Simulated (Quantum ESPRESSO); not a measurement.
# CrO2: valence-band photoemission, part 14 of 22

Aim: the valence spectrum of CrO2 from He I to hard X-rays, and which orbitals make each feature.

Quantum ESPRESSO 7.5; DFT, LDA, plane waves, ultrasoft GBRV pseudopotentials, scalar-relativistic (the session's first sound run).

So far. Step 9 (With a Hubbard U: bands): Of the bands kept, 3 cross the Fermi level on this path, both spins counted. Step 13 (Antiparallel moments: bands): Of the bands kept, 4 cross the Fermi level on this path, both spins counted.

### 15. Another Hubbard U: levels for the DOS

Level of this step: DFT, LDA+U, plane waves, ultrasoft GBRV pseudopotentials, scalar-relativistic (Quantum ESPRESSO).

The levels for the density of states are solved on the fixed potential, without another SCF cycle.

Input file nscf.in:

```
&control
  calculation = 'nscf'
  prefix = 'pes'
  outdir = './tmp'
  pseudo_dir = './pp'
  verbosity = 'high'
/
&system
  ibrav = 0
  nat = 6
  ntyp = 2
  ecutwfc = 40.0
  ecutrho = 200.0
  occupations = 'smearing'
  nbnd = 44
  smearing = 'fd'
  degauss = 0.00147
  nspin = 2
  starting_magnetization(1) = 0.214
/
&electrons
  conv_thr = 3.6e-08
  mixing_beta = 0.3
  electron_maxstep = 120
  diago_full_acc = .true.
/
ATOMIC_SPECIES
Cr 51.9961 cr_lda_v1.5.uspp.F.UPF
O 15.9990 o_lda_v1.2.uspp.F.UPF
CELL_PARAMETERS angstrom
 4.421000000 0.000000000 0.000000000
 0.000000000 4.421000000 0.000000000
 0.000000000 0.000000000 2.917000000
ATOMIC_POSITIONS crystal
Cr 0.500000000 0.500000000 0.500000000
Cr 0.000000000 0.000000000 0.000000000
O 0.801000000 0.199000000 0.500000000
O 0.699000000 0.699000000 0.000000000
O 0.199000000 0.801000000 0.500000000
O 0.301000000 0.301000000 0.000000000
K_POINTS automatic
8 8 12 0 0 0
HUBBARD (ortho-atomic)
U Cr-3d 5.2
```

Run with:

```sh
$ OMP_NUM_THREADS=1 mpirun -n 4 pw.x -nk 4 -in nscf.in > nscf.out
```

Log:

```text
[banner, memory and clock lines left out]
Program PWSCF v.7.5 starts

          URL

     Atomic positions and unit cell read from directory:
     ./tmp/pes.save/

     Message from routine setup:
     using ibrav=0 with symmetry is DISCOURAGED, use correct ibrav instead

     G-vector sticks info

     bravais-lattice index     =            0
     lattice parameter (alat)  =       8.3545  a.u.
     unit-cell volume          =     384.7460 (a.u.)^3
     number of atoms/cell      =            6
     number of atomic types    =            2
     number of electrons       =        52.00
     number of Kohn-Sham states=           44
     kinetic-energy cutoff     =      40.0000  Ry
     charge density cutoff     =     200.0000  Ry
     Exchange-correlation= SLA  PZ   NOGX NOGC
                           (   1   1   0   0   0   0   0)
     Hubbard projectors: ortho-atomic
     Hubbard parameters of DFT+U (Dudarev formulation) in eV:
     U(Cr-3d) =  5.2000

     Internal variables: lda_plus_u =T, lda_plus_u_kind = 0

     Internal variables: orbital_resolved =F, hub_pot_fix =F, apply_U = F

     celldm(1)=   8.354479  celldm(2)=   0.000000  celldm(3)=   0.000000
     celldm(4)=   0.000000  celldm(5)=   0.000000  celldm(6)=   0.000000

     crystal axes: (cart. coord. in units of alat)
               a(1) = (   1.000000   0.000000   0.000000 )
               a(2) = (   0.000000   1.000000   0.000000 )
               a(3) = (   0.000000   0.000000   0.659805 )

     reciprocal axes: (cart. coord. in units 2 pi/alat)
               b(1) = (  1.000000  0.000000  0.000000 )
               b(2) = (  0.000000  1.000000  0.000000 )
               b(3) = (  0.000000  0.000000  1.515598 )

     PseudoPot. # 1 for Cr read from file:
     ./pp/cr_lda_v1.5.uspp.F.UPF
     Pseudo is Ultrasoft + core correction, Zval = 14.0
     Generated by new atomic code, or converted to UPF format
     Using radial grid of  857 points,  6 beta functions with:
                l(1) =   0
                l(2) =   0
                l(3) =   1
                l(4) =   1
                l(5) =   2
                l(6) =   2
     Q(r) pseudized with  8 coefficients,  rinner =    0.950   0.950   0.950
                                                       0.950   0.950

     PseudoPot. # 2 for O  read from file:
     ./pp/o_lda_v1.2.uspp.F.UPF
     Pseudo is Ultrasoft + core correction, Zval =  6.0
     Generated by new atomic code, or converted to UPF format
     Using radial grid of  737 points,  5 beta functions with:
                l(1) =   0
                l(2) =   0
                l(3) =   1
                l(4) =   1
                l(5) =   2
     Q(r) pseudized with  8 coefficients,  rinner =    0.900   0.900   0.900
                                                       0.900   0.900

     atomic species   valence    mass     pseudopotential
     Cr               14.00    51.99610     Cr( 1.00)
     O                 6.00    15.99900     O ( 1.00)

     Starting magnetic structure
     atomic species   magnetization
     Cr              0.214
     O               0.000

     16 Sym. Ops., with inversion, found ( 8 have fractional translation)

                                    s                        frac. trans.

      isym =  1     identity

 cryst.   s( 1) = (     1          0          0      )
                  (     0          1          0      )
                  (     0          0          1      )

 cart.    s( 1) = (  1.0000000  0.0000000  0.0000000 )
                  (  0.0000000  1.0000000  0.0000000 )
                  (  0.0000000  0.0000000  1.0000000 )

      isym =  2     180 deg rotation - cart. axis [0,0,1]

 cryst.   s( 2) = (    -1          0          0      )
                  (     0         -1          0      )
                  (     0          0          1      )

 cart.    s( 2) = ( -1.0000000  0.0000000  0.0000000 )
                  (  0.0000000 -1.0000000  0.0000000 )
                  (  0.0000000  0.0000000  1.0000000 )

      isym =  3     180 deg rotation - cart. axis [0,1,0]

 cryst.   s( 3) = (    -1          0          0      )    f =(  0.5000000 )
                  (     0          1          0      )       (  0.5000000 )
                  (     0          0         -1      )       (  0.5000000 )

 cart.    s( 3) = ( -1.0000000  0.0000000  0.0000000 )    f =(  0.5000000 )
                  (  0.0000000  1.0000000  0.0000000 )       (  0.5000000 )
                  (  0.0000000  0.0000000 -1.0000000 )       (  0.3299027 )

      isym =  4     180 deg rotation - cart. axis [1,0,0]

 cryst.   s( 4) = (     1          0          0      )    f =(  0.5000000 )
                  (     0         -1          0      )       (  0.5000000 )
                  (     0          0         -1      )       (  0.5000000 )

 cart.    s( 4) = (  1.0000000  0.0000000  0.0000000 )    f =(  0.5000000 )
                  (  0.0000000 -1.0000000  0.0000000 )       (  0.5000000 )
                  (  0.0000000  0.0000000 -1.0000000 )       (  0.3299027 )

      isym =  5     180 deg rotation - cart. axis [1,1,0]

 cryst.   s( 5) = (     0          1          0      )
                  (     1          0          0      )
                  (     0          0         -1      )

 cart.    s( 5) = (  0.0000000  1.0000000  0.0000000 )
                  (  1.0000000  0.0000000  0.0000000 )
                  (  0.0000000  0.0000000 -1.0000000 )

      isym =  6     180 deg rotation - cart. axis [1,-1,0]

 cryst.   s( 6) = (     0         -1          0      )
                  (    -1          0          0      )
                  (     0          0         -1      )

 cart.    s( 6) = (  0.0000000 -1.0000000  0.0000000 )
                  ( -1.0000000  0.0000000  0.0000000 )
                  (  0.0000000  0.0000000 -1.0000000 )

      isym =  7      90 deg rotation - cart. axis [0,0,-1]

 cryst.   s( 7) = (     0         -1          0      )    f =(  0.5000000 )
                  (     1          0          0      )       (  0.5000000 )
                  (     0          0          1      )       (  0.5000000 )

 cart.    s( 7) = (  0.0000000  1.0000000  0.0000000 )    f =(  0.5000000 )
                  ( -1.0000000  0.0000000  0.0000000 )       (  0.5000000 )
                  (  0.0000000  0.0000000  1.0000000 )       (  0.3299027 )

      isym =  8      90 deg rotation - cart. axis [0,0,1]

 cryst.   s( 8) = (     0          1          0      )    f =(  0.5000000 )
                  (    -1          0          0      )       (  0.5000000 )
                  (     0          0          1      )       (  0.5000000 )

 cart.    s( 8) = (  0.0000000 -1.0000000  0.0000000 )    f =(  0.5000000 )
[...]
14.2421  15.2615  17.8578  20.9887  20.9887  23.8407  24.8410  25.2725
    27.7407  29.1813  29.1813  29.1820

     occupation numbers
     1.0000   1.0000   1.0000   1.0000   1.0000   1.0000   1.0000   1.0000
     1.0000   1.0000   1.0000   1.0000   1.0000   1.0000   1.0000   1.0000
     1.0000   1.0000   1.0000   1.0000   1.0000   1.0000   1.0000   1.0000
     1.0000   1.0000   1.0000   1.0000   0.0001   0.0000   0.0000   0.0000
     0.0000   0.0000   0.0000   0.0000   0.0000   0.0000   0.0000   0.0000
     0.0000   0.0000   0.0000   0.0000

          k = 0.0000 0.0000 0.1263 (  1639 PWs)   bands (ev):

   -62.6919 -62.6865 -34.4207 -34.4207 -34.3408 -34.3408 -34.1863 -34.1709
    -8.8354  -6.9712  -6.6026  -6.6026   2.2716   3.2453   3.6688   4.9414
     4.9414   6.6900   6.7243   6.8765   6.8765   7.3092   7.3092   7.7045
     8.0977   8.9460   9.5727   9.5727  10.0071  10.9573  11.8404  14.1068
    14.1068  15.1743  18.0701  21.2848  21.2848  23.9269  24.8375  25.3561
    27.6391  28.7194  28.8951  29.1040

     occupation numbers
     1.0000   1.0000   1.0000   1.0000   1.0000   1.0000   1.0000   1.0000
[...]
0.0000   0.0000   0.0000   0.0000

          k = 0.0000 0.0000 0.2526 (  1643 PWs)   bands (ev):

[...]
27.3944  27.7925  28.2580  28.8406

     occupation numbers
[...]
0.0000   0.0000   0.0000   0.0000

          k = 0.0000 0.0000 0.3789 (  1655 PWs)   bands (ev):

[...]
26.8978  27.1368  27.6319  28.3742

     occupation numbers
[...]
0.0000   0.0000   0.0000   0.0000

          k = 0.0000 0.0000 0.5052 (  1659 PWs)   bands (ev):

[...]
26.3374  26.9241  27.2853  27.8178

     occupation numbers
[...]
0.0000   0.0000   0.0000   0.0000

          k = 0.0000 0.0000 0.6315 (  1639 PWs)   bands (ev):

[...]
26.5153  26.7313  27.3549  27.3549

     occupation numbers
[...]
0.0000   0.0000   0.0000   0.0000

          k = 0.0000 0.0000-0.7578 (  1644 PWs)   bands (ev):

[...]
26.5848  26.5848  27.1644  27.1644

     occupation numbers
[...]
0.0000   0.0000   0.0000   0.0000

          k = 0.0000 0.1250 0.0000 (  1635 PWs)   bands (ev):

[...]
27.6639  29.0646  29.2552  29.3326

     occupation numbers
[...]
0.0000   0.0000   0.0000   0.0000

          k = 0.0000 0.1250 0.1263 (  1643 PWs)   bands (ev):

[...]
occupation numbers
[...]
k = 0.0000 0.1250 0.2526 (  1651 PWs)   bands (ev):

[...]
occupation numbers
[...]
k = 0.0000 0.1250 0.3789 (  1646 PWs)   bands (ev):

[...]
occupation numbers
[...]
k = 0.0000 0.1250 0.5052 (  1652 PWs)   bands (ev):

[...]
occupation numbers
[...]
k = 0.0000 0.1250 0.6315 (  1643 PWs)   bands (ev):

[...]
occupation numbers
[...]
k = 0.0000 0.1250-0.7578 (  1638 PWs)   bands (ev):

[...]
occupation numbers
[...]
k = 0.0000 0.2500 0.0000 (  1637 PWs)   bands (ev):

[...]
occupation numbers
[...]
k = 0.0000 0.2500 0.1263 (  1638 PWs)   bands (ev):

[...]
occupation numbers
[...]
k = 0.0000 0.2500 0.2526 (  1650 PWs)   bands (ev):

[...]
k = 0.0000 0.2500 0.3789 (  1647 PWs)   bands (ev):

[...]
k = 0.0000 0.2500-0.7578 (  1638 PWs)   bands (ev):

[...]
k = 0.0000 0.3750-0.7578 (  1630 PWs)   bands (ev):

[...]
k = 0.0000-0.5000 0.0000 (  1660 PWs)   bands (ev):

[...]
k = 0.0000-0.5000 0.1263 (  1650 PWs)   bands (ev):

[...]
k = 0.0000-0.5000 0.2526 (  1654 PWs)   bands (ev):

[...]
k = 0.0000-0.5000 0.3789 (  1656 PWs)   bands (ev):

[...]
k = 0.0000-0.5000 0.5052 (  1636 PWs)   bands (ev):

[...]
k = 0.0000-0.5000 0.6315 (  1640 PWs)   bands (ev):

[...]
k = 0.0000-0.5000-0.7578 (  1628 PWs)   bands (ev):

[...]
k = 0.1250 0.1250-0.7578 (  1630 PWs)   bands (ev):

[...]
k = 0.1250 0.2500-0.7578 (  1650 PWs)   bands (ev):

[...]
k = 0.1250 0.3750-0.7578 (  1634 PWs)   bands (ev):

[...]
k = 0.1250-0.5000 0.0000 (  1656 PWs)   bands (ev):

[...]
k = 0.1250-0.5000 0.1263 (  1654 PWs)   bands (ev):

[...]
k = 0.1250-0.5000 0.2526 (  1654 PWs)   bands (ev):

[...]
k = 0.1250-0.5000 0.3789 (  1636 PWs)   bands (ev):

[...]
k = 0.1250-0.5000 0.5052 (  1638 PWs)   bands (ev):

[...]
k = 0.1250-0.5000 0.6315 (  1636 PWs)   bands (ev):

[...]
k = 0.1250-0.5000-0.7578 (  1624 PWs)   bands (ev):

[...]
[... cut ...]
0   1.0000   1.0000   1.0000   1.0000   1.0000
[...]
k =-0.5000-0.5000 0.5052 (  1632 PWs)   bands (ev):

[...]
k =-0.5000-0.5000 0.6315 (  1624 PWs)   bands (ev):

[...]
k =-0.5000-0.5000-0.7578 (  1632 PWs)   bands (ev):

[...]
------ SPIN DOWN ----------

[...]
k = 0.0000 0.0000-0.7578 (  1644 PWs)   bands (ev):

[...]
k = 0.0000 0.1250 0.3789 (  1646 PWs)   bands (ev):

[...]
occupation numbers
[...]
k = 0.0000 0.1250 0.5052 (  1652 PWs)   bands (ev):

[...]
occupation numbers
[...]
k = 0.0000 0.1250 0.6315 (  1643 PWs)   bands (ev):

[...]
occupation numbers
[...]
k = 0.0000 0.1250-0.7578 (  1638 PWs)   bands (ev):

[...]
occupation numbers
[...]
k = 0.0000 0.2500 0.0000 (  1637 PWs)   bands (ev):

[...]
27.8742  29.2945  29.7084  29.8477

     occupation numbers
[...]
0.0000   0.0000   0.0000   0.0000

          k = 0.0000 0.2500 0.1263 (  1638 PWs)   bands (ev):

[...]
27.8175  28.8377  28.9676  29.9158

     occupation numbers
[...]
0.0000   0.0000   0.0000   0.0000

          k = 0.0000 0.2500 0.2526 (  1650 PWs)   bands (ev):

[...]
27.6664  27.6671  28.3160  29.2227

     occupation numbers
[...]
0.0000   0.0000   0.0000   0.0000

          k = 0.0000 0.2500 0.3789 (  1647 PWs)   bands (ev):

[...]
26.6178  27.5043  27.7683  28.3964

     occupation numbers
[...]
1.0000   1.0000   1.0000   1.0000   1.0000   1.0000   1.0000   1.0000
     1.0000   1.0000   1.0000   1.0000   1.0000   1.0000   1.0000   1.0000
     0.0000   0.0000   0.0000   0.0000   0.0000   0.0000   0.0000   0.0000
     0.0000   0.0000   0.0000   0.0000   0.0000   0.0000   0.0000   0.0000
     0.0000   0.0000   0.0000   0.0000

          k = 0.0000 0.2500 0.5052 (  1653 PWs)   bands (ev):

   -59.9649 -59.9625 -31.9103 -31.9102 -31.7248 -31.7246 -31.5526 -31.5462
    -8.0670  -7.2343  -7.1502  -7.0679   4.5253   4.8631   5.1091   5.2724
     5.6197   5.7737   6.4216   6.9846   7.0322   7.9081   7.9867   8.4372
    13.3012  13.8254  14.2518  14.4619  14.5454  14.6165  15.0694  15.3054
    15.9144  16.5605  2
```

Run time: 40 s. Hardware: 4 MPI ranks of Arm Neoverse V1, shared host.

Numbers from this step:

| Property | Result |
| --- | --- |
| Fermi energy | 9.909 eV |

(Part 14 of 22 ends here.)

[Logs are printed without paths, hosts, clocks, repeated set-up lines and the standing remarks that a program may print on its own settings, such as how far it seeks lower states.]

[Hosts, paths, dates, database ids (printed as entryN), source tags and the programs' standing remarks are cut or masked in the printed files.]

[Maps of the electrostatic potential energy from the unnamed code leave out the sawtooth potential of an applied field or a dipole correction, so their vacuum need not be flat; work functions include it.]

[Peak lists hold at most the 14 tallest peaks of each spectrum; further lines can be left out.]
